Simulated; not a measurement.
# Re/1 ML Cr on Re(0001), fcc site, 2 substrate layers: parallel and opposed starts

Wanted: the moments of Re/1 ML Cr on Re(0001), fcc site, 2 substrate layers and the energy of each order that was tried.

Calculated with an electronic-structure code; PBE; plane-wave spin-polarised DFT, collinear, PAW, self-consistent single point; PAW set soft_1.

### 1. The starting structure

The cell holds 4 atoms: 3 Re and 1 Cr. Its edges and angles: a = 2.761 Å, b = 2.761 Å, c = 20.489 Å, α = 90.0°, β = 90.0°, γ = 120.0°. pseudomorphic film on a typed substrate lattice, hard-sphere layer spacings, unrelaxed, 14 A of vacuum. Vacuum lies along c.

### 2. Order 1, typed as ferro +

The density is converged from the given moments; the state reached depends on that start.

All moments start parallel, the simplest order.

The input, input.yaml:

```yaml
crystal:
  lattice:
    - [2.7608, 0.0, 0.0]
    - [-1.3804, 2.390923, 0.0]
    - [0.0, 0.0, 20.489173]
  atoms:
    - { symbol: Re, position: [0.0, 0.0, 0.341644] }
    - { symbol: Re, position: [0.666667, 0.333333, 0.450438] }
    - { symbol: Cr, position: [0.333333, 0.666667, 0.554397], spin: 2.5 }
    - { symbol: Re, position: [0.0, 0.0, 0.658356] }
magnetization:
  spin_polarized: true
kpoints:
  mp_grid: { grid: [14, 14, 1] }
hamiltonian:
  xc: pbe
  pseudopotentials: { kind: paw, paw: { folder: soft_1 } }
scf:
  occupations: { method: fermi_dirac, width: 0.1 }
checkpoint:
  write: ground.run
  compress: false
  write_wavefunctions: false
  write_every: 100000
output:
  write_density: true
  write_potential: true
  elf: true
  volumetric_format: npy
```

On the command line:

```
> dft run input.yaml --threads 4 --pin off --max-ram 8192MiB --backend cpu --events-out ev --progress --plain --runs-dir out
```

Numbers of over 12 decimals in the logs are rounded to 6 here.

What it wrote:

```text
Warning: the atoms were moved onto the symmetric positions of the space group found under crystal.symmetry.tolerance 1.0e-5 (fractional; no operation is sought that the atoms, as they stand in a round, miss by more than twice it, and no atom is moved by as much as it), and the run uses the moved positions. Before a round's move an operation carried an atom to 2.76e-6 Å from where it should land, the largest such dist [...]
Engine: dft, aarch64-unknown-linux-gnu
Pseudopotentials: kind: paw
Pseudopotential: Re, paw, valence charge 15, recommended cutoff 420 eV (normal), soft_1/Re.paw
Pseudopotential: Cr, paw, valence charge 14, recommended cutoff 420 eV (normal), soft_1/Cr.paw
Functional definition: PBE
  parameter kappa = 0.804
  parameter beta = 0.066725
  exchange = pbe_x(kappa = kappa, mu = beta*pi^2/3)
  correlation = pbe_c(beta = beta)
Crystal: 4 atoms, lattice volume = 135.246 Å³
Basis set: ecut = 420 eV, 2631 PW (Γ)
Bands: 37, of which v1, the nominal top of the filled ones, is band 30 counted from 1 (29 counted from 0)
Symmetry: 6 space group operations
Space group: P3m1 (ITA 156), of the structure as read, at distance tolerance 5.1e-5 Å
Magnetic group: BNS 156.49 (UNI 1279), of the structure as read, at distance tolerance 5.1e-5 Å
k-points: 24 of 196 (time reversal used)
Non-local potential: Re, projectors of the file, l = 0: 3, l = 1: 2, l = 2: 2, l = 3: 1
Non-local potential: Cr, projectors of the file, l = 0: 3, l = 1: 2, l = 2: 3, l = 3: 1
PAW form: soft (Blöchl's): semilocal exchange-correlation on the pseudo side does not see the compensation charge
PAW one-centre angular grid: Re, 590 points (default); XC on 64 Gauss nodes
PAW one-centre angular grid: Cr, 590 points (default); XC on 64 Gauss nodes
Initial density: superposition of atomic densities (neutral atoms: chi_scale 0, normalization atom)
Starting moments: Σ|m| = 2.5 μB on 1 of 4 sites
Initial wavefunctions: pseudopotential atomic-orbital guess
Functional: x = pbe(κ = 0.804, μ = 0.219515), c = pbe(β = 0.066725)
SCF iter   1: F=—  HF=-35985.919826 eV  |F-HF|=—  |Δ(HF+E_count)|=         —  Δρ=8.07e-2 (↑8.07e-2 ↓2.72e-2)  dr2=1.90e1  dr2_m=1.89e0  M=0.782 μB ∫|m|=0.947 μB  β_m=0.30  ethr=3.10e-3  ⟨swp⟩=8.0  Hψ=8333  notcnv=0
Mixer restart at iter 1: flushing history
preconditioner: auto → LDOS  [metal: Δε(μ)=0.018 eV  Ē_g=5.065 eV  σ=0.100 eV  W_gap=0.05  n_scr=14 (ndim 8)  ℏωp=16.6 eV  f_vac=0.489  D(μ)=4.67/eV (n_scr^D=16)]
spin=Collinear: LDOS preconditioning applied to the charge; magnetization (m = ρ↑ − ρ↓) channel mixes plain (no charge-response kernel on spin).
SCF iter   2: F=—  HF=-35983.477650 eV  |F-HF|=—  |Δ(HF+E_count)|=    2.44e0  Δρ=4.18e-2 (↑4.18e-2 ↓1.86e-2)  dr2=4.40e0  dr2_m=7.97e-1  M=0.802 μB ∫|m|=0.998 μB  β_m=0.43  ethr=3.10e-3  ⟨swp⟩=2.9  Hψ=3982  notcnv=0  defer=4
SCF iter   3: F=—  HF=-35982.963291 eV  |F-HF|=—  |Δ(HF+E_count)|=   5.14e-1  Δρ=1.57e-2 (↑1.57e-2 ↓1.35e-2)  dr2=2.31e-1  dr2_m=2.29e-1  M=0.588 μB ∫|m|=0.816 μB  β_m=0.61  ethr=3.10e-3  ⟨swp⟩=3.5  Hψ=3514  notcnv=0  defer=4
SCF iter   4: F=—  HF=-35982.950891 eV  |F-HF|=—  |Δ(HF+E_count)|=   1.24e-2  Δρ=7.15e-3 (↑6.26e-3 ↓7.15e-3)  dr2=1.99e-2  dr2_m=5.39e-2  M=0.298 μB ∫|m|=0.492 μB  β_m=0.80  ethr=3.91e-4  ⟨swp⟩=2.9  Hψ=3240  notcnv=0  defer=1
SCF iter   5: F=—  HF=-35982.955366 eV  |F-HF|=—  |Δ(HF+E_count)|=   4.48e-3  Δρ=3.13e-3 (↑1.49e-3 ↓3.13e-3)  dr2=3.83e-2  dr2_m=3.81e-3  M=0.084 μB ∫|m|=0.190 μB  β_m=0.78  ethr=3.37e-5  ⟨swp⟩=3.2  Hψ=3981  notcnv=0
SCF iter   6: F=—  HF=-35982.950830 eV  |F-HF|=—  |Δ(HF+E_count)|=   4.54e-3  Δρ=8.29e-4 (↑7.11e-4 ↓8.29e-4)  dr2=1.68e-3  dr2_m=3.93e-4  M=0.029 μB ∫|m|=0.086 μB  β_m=0.85  ethr=3.37e-5  ⟨swp⟩=2.4  Hψ=3009  notcnv=0
SCF iter   7: F=—  HF=-35982.951472 eV  |F-HF|=—  |Δ(HF+E_count)|=   6.41e-4  Δρ=6.26e-4 (↑6.26e-4 ↓2.79e-4)  dr2=1.00e-3  dr2_m=1.20e-4  M=0.017 μB ∫|m|=0.045 μB  β_m=0.76  ethr=2.85e-6  ⟨swp⟩=3.1  Hψ=3704  notcnv=0
SCF iter   8: F=—  HF=-35982.951363 eV  |F-HF|=—  |Δ(HF+E_count)|=   1.09e-4  Δρ=2.73e-4 (↑2.73e-4 ↓1.88e-4)  dr2=1.43e-4  dr2_m=5.65e-5  M=0.011 μB ∫|m|=0.030 μB  β_m=0.80  ethr=1.70e-6  ⟨swp⟩=2.2  Hψ=2668  notcnv=0
SCF iter   9: F=—  HF=-35982.951389 eV  |F-HF|=—  |Δ(HF+E_count)|=   2.57e-5  Δρ=9.94e-5 (↑9.94e-5 ↓9.90e-5)  dr2=2.51e-5  dr2_m=1.05e-5  M=0.005 μB ∫|m|=0.014 μB  β_m=0.81  ethr=2.42e-7  ⟨swp⟩=2.5  Hψ=2874  notcnv=0
SCF iter  10: F=—  HF=-35982.951394 eV  |F-HF|=—  |Δ(HF+E_count)|=   5.26e-6  Δρ=2.12e-5 (↑1.87e-5 ↓2.12e-5)  dr2=1.35e-6  dr2_m=3.32e-7  M=0.001 μB ∫|m|=0.002 μB  β_m=0.84  ethr=4.25e-8  ⟨swp⟩=3.1  Hψ=3606  notcnv=0
SCF iter  11: F=—  HF=-35982.951395 eV  |F-HF|=—  |Δ(HF+E_count)|=   9.10e-7  Δρ=1.23e-5 (↑9.86e-6 ↓1.23e-5)  dr2=4.31e-7  dr2_m=4.69e-8  M=0.000 μB ∫|m|=0.001 μB  β_m=0.78  ethr=2.28e-9  ⟨swp⟩=2.7  Hψ=3410  notcnv=0
SCF iter  12: F=—  HF=-35982.951395 eV  |F-HF|=—  |Δ(HF+E_count)|=   5.65e-8  Δρ=3.13e-6 (↑3.13e-6 ↓2.90e-6)  dr2=1.64e-8  dr2_m=9.96e-9  M=0.000 μB ∫|m|=0.000 μB  β_m=0.89  ethr=7.30e-10  ⟨swp⟩=2.6  Hψ=3328  notcnv=0
SCF iter  13: F=—  HF=-35982.951395 eV  |F-HF|=—  |Δ(HF+E_count)|=   1.51e-8  Δρ=1.21e-6 (↑1.09e-6 ↓1.21e-6)  dr2=4.01e-9  dr2_m=1.23e-9  M=0.000 μB ∫|m|=0.000 μB  β_m=0.94  ethr=2.78e-11  ⟨swp⟩=3.3  Hψ=4133  notcnv=0
SCF iter  14: F=—  HF=-35982.951395 eV  |F-HF|=—  |Δ(HF+E_count)|=   1.98e-9  Δρ=5.46e-7 (↑5.46e-7 ↓5.33e-7)  dr2=1.59e-9  dr2_m=1.19e-10  M=0.000 μB ∫|m|=0.000 μB  β_m=0.84  ethr=6.80e-12  ⟨swp⟩=2.9  Hψ=3904  notcnv=0
SCF iter  15: F=-35982.951395 eV  HF=-35982.951395 eV  |F-HF|=5.09e-11  |Δ(HF+E_count)|=  8.80e-10  Δρ=2.00e-7 (↑1.97e-7 ↓2.00e-7)  dr2=1.18e-10  dr2_m=3.68e-11  M=0.000 μB ∫|m|=0.000 μB  ethr=2.70e-12  ⟨swp⟩=2.9  Hψ=7005  notcnv=0
SCF 1 converged in 15 iterations: F = -35982.951395 eV  dr2 = 1.18e-10
  greatest PAW one-centre occupation: 1.000 electrons in one spin orbital (limit 2), on the Cr atom at site 2 (counted from 0), in its partial waves of l = 0
WARN: the starting moments were not kept: the SCF closed with an absolute magnetisation of 2.4e-5 μB, where they sum to 2.5 μB in size (1 site). That is at most 0.1 of that sum. Measured as dr2_m measures the in/out step, that magnetisation stands 9.2e-11 eV from none, at or under the dr2_threshold of 1.0e-7 eV: it is no larger than a step whose dr2_m would equal this threshold. The system may hold no moment; this SC [...]
WARN: The output density's exchange-correlation potential varies sharply where the density is thin. Do not read a vacuum level from v_tot or v_xc, or from such a field of the output density. On a cell that repeats whose density bears no net charge and no dipole along the vacuum's axis use v_es (v_loc + v_h of the components); under efield.dipole_correction with no amplitude use v_es + v_field, which holds any externa [...]
SCF converged after 15 iterations
Magnetization: 0.0000 μB (29.5000 up, 29.5000 down)
Absolute magnetization: 0.0000 μB (∫|ρ↑−ρ↓|, with the PAW one-centre terms)
Spin contamination: 0.0000 ħ² per cell (⟨S²⟩ above its minimum at these occupations)
Per-site moments (μB) at R_I (Å): [(7.129252071118524e-6, 1.130397), (-2.5052757854947347e-6, 1.097414), (7.93741473391002e-6, 1.097414), (9.647272393761975e-7, 1.097414)]
Free energy (F): -35982.951395 eV
Harris-Foulkes:  -35982.951395 eV  (|F-HF|=5.09e-11)
Internal energy: -35982.788047 eV  (E = F + TS)
E sigma→0 (E₀):  -35982.869721 eV
Entropy (-TS):   -0.163348 eV (-40.837 meV/atom)
Fermi energy:    6.624441 eV
--- Per-component energies (eV) ---
  E_band       = -1313.410382
  E_kinetic    = 1857.954992
  E_local      = -59083.960179  (includes V_loc(G=0)·N_el)
  E_nonlocal   = 284.859117
  E_hartree    = 28680.426635
  E_xc         = -1179.358696
  E_vxc        = -1009.493502  (∫ρ·V_xc dr)
  E_paw        = -27331.933614  (= ΣΔE_a)
  E_vpaw       = -723.623342  (= ΣTr[D̂ρ^β])
  E_aug_tail   = 0.000972  (compensation charges beyond the density's cutoff)
  E_ewald      = 20789.222726
  E_smearing   = -0.163348  (= −TS)
  E_closure    = -0.000000  (closes the sum)
  Σ components = -35982.951395   (vs F -35982.951395, Δ=0.00e0)
--- Band table (eV; the first three rows and the last of 48) ---
  k-point 0 ↑: bands = [... 26 lower, 5.5491, 5.5491, 5.8460, 6.0483, 6.0483, 6.4209, 7.3345, 7.5951, ... 3 higher]
  k-point 1 ↑: bands = [... 26 lower, 5.4848, 5.7204, 5.9445, 6.0047, 6.1326, 6.2172, 6.9586, 7.4732, ... 3 higher]
  k-point 2 ↑: bands = [... 26 lower, 5.5037, 5.8106, 5.9773, 6.2041, 6.2347, 6.4150, 6.4291, 7.2951, ... 3 higher]
  k-point 23 ↓: bands = [... 26 lower, 5.1518, 5.2872, 5.5544, 7.1375, 7.4921, 7.6769, 8.3954, 8.7349, ... 3 higher]
```

It took 10 s on 4 threads of Arm Neoverse V2, shared host; peak memory 0.58 GiB.

Reading the cycles: dr2 is the Hartree energy of the density residual (eV), the measure of convergence; HF is the Harris–Foulkes estimate of the energy, which meets the free energy F at convergence.

The site moment vanishes on all atoms.

The run ends non-magnetic by the rule used here (no moment over 0.15 μB; the largest is 0.000).

Valence density in the ca plane at fractional y = 0.000, with atoms of Re within 0.2 Å of it. It is the smooth field of the valence electrons, not physical close to the nuclei.

Values in e/Å³, 5 rows by 16 columns, each cell a mean:
```
0.0 0.0 0.0 0.1 3.8 3.1 0.4 0.4 0.2 0.3 1.2 5.2 0.8 0.0 0.0 0.0
0.0 0.0 0.0 0.1 0.8 0.8 0.6 0.8 0.3 0.5 0.4 1.1 0.2 0.0 0.0 0.0
0.0 0.0 0.0 0.1 0.4 0.4 0.7 1.2 0.4 0.7 0.3 0.5 0.2 0.0 0.0 0.0
0.0 0.0 0.0 0.1 1.6 1.4 0.5 0.6 0.3 0.4 0.6 2.3 0.4 0.0 0.0 0.0
0.0 0.0 0.0 0.2 4.6 3.8 0.4 0.3 0.2 0.2 1.5 6.3 1.0 0.0 0.0 0.0
```
Columns run along c (16.0 Å, from fractional 0.11 to 0.89 of the cell), rows up along a (2.8 Å). Atoms in or near the plane, at fractional coordinates: Re at (0.34, 0.00), Re at (0.66, 0.00).

ELF in the ca plane at fractional y = 0.000, with atoms of Re within 0.2 Å of it. It is the smooth field of the valence electrons, not physical close to the nuclei.

Ten even steps from '0' (0.00) to '9' (0.70), each cell a mean:
```
00000000112798974654455434565798983110000000
00000001122479855543345422355479842211000000
00000001234445445434434322225444443321000000
00000012356655454346544333214545565431000000
00000001345444345335534323224434444431000000
00000001222367645433334322245467643221000000
00000001112699964544445433465699963210000000
00000000112896984655555444675796993110000000
```
Columns run along c (16.0 Å, from fractional 0.11 to 0.89 of the cell), rows up along a (2.8 Å). Atoms in or near the plane, at fractional coordinates: Re at (0.34, 0.00), Re at (0.66, 0.00).

### 3. Start 2: antiferro q=(0,1/2,0) +−

Wavevectors q are in fractions of the reciprocal vectors of the first cell as typed.

Now an order with opposed moments, at the same cutoff and smearing.

This order needs a doubled cell of 8 atoms.

input.yaml, the sections that differ from step 2:

```yaml
crystal:
  lattice:
    - [2.7608, 0.0, 0.0]
    - [-2.7608, 4.781846, 0.0]
    - [0.0, 0.0, 20.489173]
  atoms:
    - { symbol: Re, position: [0.0, 0.0, 0.341644] }
    - { symbol: Re, position: [0.0, 0.5, 0.341644] }
    - { symbol: Re, position: [0.666667, 0.1666665, 0.450438] }
    - { symbol: Re, position: [0.666667, 0.6666665, 0.450438] }
    - { symbol: Cr, position: [0.333333, 0.3333335, 0.554397], spin: 2.5 }
    - { symbol: Cr, position: [0.333333, 0.8333335, 0.554397], spin: -2.5 }
    - { symbol: Re, position: [0.0, 0.0, 0.658356] }
    - { symbol: Re, position: [0.0, 0.5, 0.658356] }
kpoints:
  mp_grid: { grid: [14, 7, 1] }
# magnetization, hamiltonian, scf, checkpoint: as in step 2
# output: removed
```

What it wrote:

```text
[...]
Crystal: 8 atoms, lattice volume = 270.492 Å³
Basis set: ecut = 420 eV, 5279 PW (Γ)
Bands: 74, of which v1, the nominal top of the filled ones, is band 59 counted from 1 (58 counted from 0)
Symmetry: 2 space group operations
[...]
k-points: 32 of 98 (time reversal used)
[...]
Starting moments: Σ|m| = 5 μB on 2 of 8 sites
Starting magnetic order: antiferromagnet; a translation exchanges its spin sublattices: spin-degenerate at every k-point
[...]
SCF iter   1: F=—  HF=-71971.748578 eV  |F-HF|=—  |Δ(HF+E_count)|=         —  Δρ=5.44e-2 (↑5.44e-2 ↓5.44e-2)  dr2=3.71e1  dr2_m=2.35e0  M=0.000 μB ∫|m|=2.517 μB  β_m=0.30  ethr=3.10e-3  ⟨swp⟩=8.7  Hψ=10873  notcnv=0  defer=1
[...]
SCF iter  16: F=-71965.902790 eV  HF=-71965.902790 eV  |F-HF|=1.47e-9  |Δ(HF+E_count)|=   2.26e-9  Δρ=3.90e-7 (↑3.90e-7 ↓3.90e-7)  dr2=1.80e-9  dr2_m=1.06e-10  M=0.000 μB ∫|m|=0.000 μB  ethr=3.76e-12  ⟨swp⟩=1.1  Hψ=7968  notcnv=0
SCF 1 converged in 16 iterations: F = -71965.902790 eV  dr2 = 1.80e-9
[...]
Starting moments: Σ|m| = 40 μB on 8 of 8 sites
SCF iter   1: F=—  HF=-71952.909682 eV  |F-HF|=—  |Δ(HF+E_count)|=         —  Δρ=1.76e-1 (↑1.74e-1 ↓1.76e-1)  dr2=5.67e1  dr2_m=6.80e1  M=8.157 μB ∫|m|=12.076 μB  β_m=0.30  ethr=3.10e-3  ⟨swp⟩=5.5  Hψ=20734  notcnv=0
[...]
SCF iter   7: F=—  HF=-71964.845220 eV  |F-HF|=—  |Δ(HF+E_count)|=   5.30e-1  Δρ=2.77e-2 (↑2.77e-2 ↓2.73e-2)  dr2=5.82e-2  dr2_m=1.87e0  M=1.952 μB ∫|m|=6.170 μB  β_m=0.30  ethr=3.39e-4  ⟨swp⟩=2.7  Hψ=6967  notcnv=0
[...]
spin-set hold released at iteration 7 (site moments contracting): the magnetisation degrees of freedom join the quasi-Newton model from the next iteration; the mixer history was flushed
SCF iter   8: F=—  HF=-71965.175974 eV  |F-HF|=—  |Δ(HF+E_count)|=   3.31e-1  Δρ=2.20e-2 (↑2.20e-2 ↓2.16e-2)  dr2=8.00e-2  dr2_m=1.18e0  M=1.575 μB ∫|m|=5.631 μB  β_m=0.59  ethr=4.93e-5  ⟨swp⟩=2.2  Hψ=6251  notcnv=0
[...]
SCF iter  29: F=-71965.902790 eV  HF=-71965.902790 eV  |F-HF|=1.02e-10  |Δ(HF+E_count)|=  2.62e-10  Δρ=2.07e-7 (↑2.07e-7 ↓1.98e-7)  dr2=1.84e-10  dr2_m=8.30e-11  M=0.000 μB ∫|m|=0.000 μB  ethr=1.00e-12  ⟨swp⟩=1.0  Hψ=15086  notcnv=0
SCF 2 converged in 29 iterations: F = -71965.902790 eV  dr2 = 1.84e-10
[...]
the search or the solves at the SCF's close seem to have found levels that the self-consistency loop had missed (the run counts 2). By its estimate they hold under 1e-12 electrons; where the run keeps them, the occupations were computed again with them
[...]
SCF converged after 16 iterations
Magnetization: 0.0000 μB (59.0000 up, 59.0000 down)
Absolute magnetization: 0.0002 μB (∫|ρ↑−ρ↓|, with the PAW one-centre terms)
[...]
Per-site moments (μB) at R_I (Å): [(4.0496643871852224e-6, 1.130397), (-4.049664387185227e-6, 1.130397), (-7.922215080149501e-6, 1.097414), (7.922215080149501e-6, 1.097414), (-8.23227088058388e-5, 1.097414), (8.232270880583881e-5, 1.097414), (6.80672185862528e-6, 1.097414), (-6.806721858625279e-6, 1.097414)]
Free energy (F): -71965.902790 eV
[...]
Internal energy: -71965.576094 eV  (E = F + TS)
E sigma→0 (E₀):  -71965.739442 eV
Entropy (-TS):   -0.326697 eV (-40.837 meV/atom)
Fermi energy:    6.624439 eV
[...]
--- Band table (eV; the first three rows and the last of 64) ---
  k-point 0 ↑: bands = [... 55 lower, 6.0483, 6.0483, 6.1491, 6.4209, 6.4698, 7.3345, 7.5951, 7.5951, ... 11 higher]
  k-point 1 ↑: bands = [... 55 lower, 6.0047, 6.0144, 6.1326, 6.2172, 6.4984, 6.9586, 7.3057, 7.4237, ... 11 higher]
  k-point 2 ↑: bands = [... 55 lower, 5.9773, 6.1988, 6.2041, 6.2347, 6.4150, 6.4291, 6.4695, 6.5647, ... 11 higher]
  k-point 31 ↓: bands = [... 55 lower, 5.4615, 5.7199, 5.7199, 6.9120, 6.9120, 7.4713, 7.4713, 7.7297, ... 11 higher]
```

Elapsed: 2.8 min, on 4 threads; peak memory 1.5 GiB; 11 min of CPU time.

Site moment by atom:

```csv
atom,site moment (μB)
Re1,0.0000
Re2,0.0000
Re3,0.0000
Re4,0.0000
Cr5,-0.0001
Cr6,0.0001
Re7,0.0000
Re8,0.0000
```

The run ends non-magnetic by the rule used here (no moment over 0.15 μB; the largest is 0.000).

### 4. What came out

* lowest state found: non-magnetic
* starts that kept a moment: 0 of 2

**Reading.** None of the 2 starts keeps a moment, so these runs find no magnetism at this level; orders in larger cells may still exist. The runs' energies spread over under 0.001 meV an atom.

What this leaves open: Only free energies at a smearing of 0.1 eV are compared; with states at the Fermi level the differences shift at zero width. Only the starts of this study were tried; further patterns, canted and longer-period orders are not in the ranking.

[Logs and program files are shortened in this print: banners, set-up blocks, solver, clock and traceback lines can be left out without a mark of their own.]

[Logs are printed without paths, hosts, clocks, repeated set-up lines and the standing remarks that a program may print on its own settings, such as how far it seeks lower states.]

[Hosts, paths, dates, database ids (printed as entryN), source tags and the programs' standing remarks are cut or masked in the printed files.]

[Where a cell is said to come from a database of computed structures, the database is the Materials Project.]
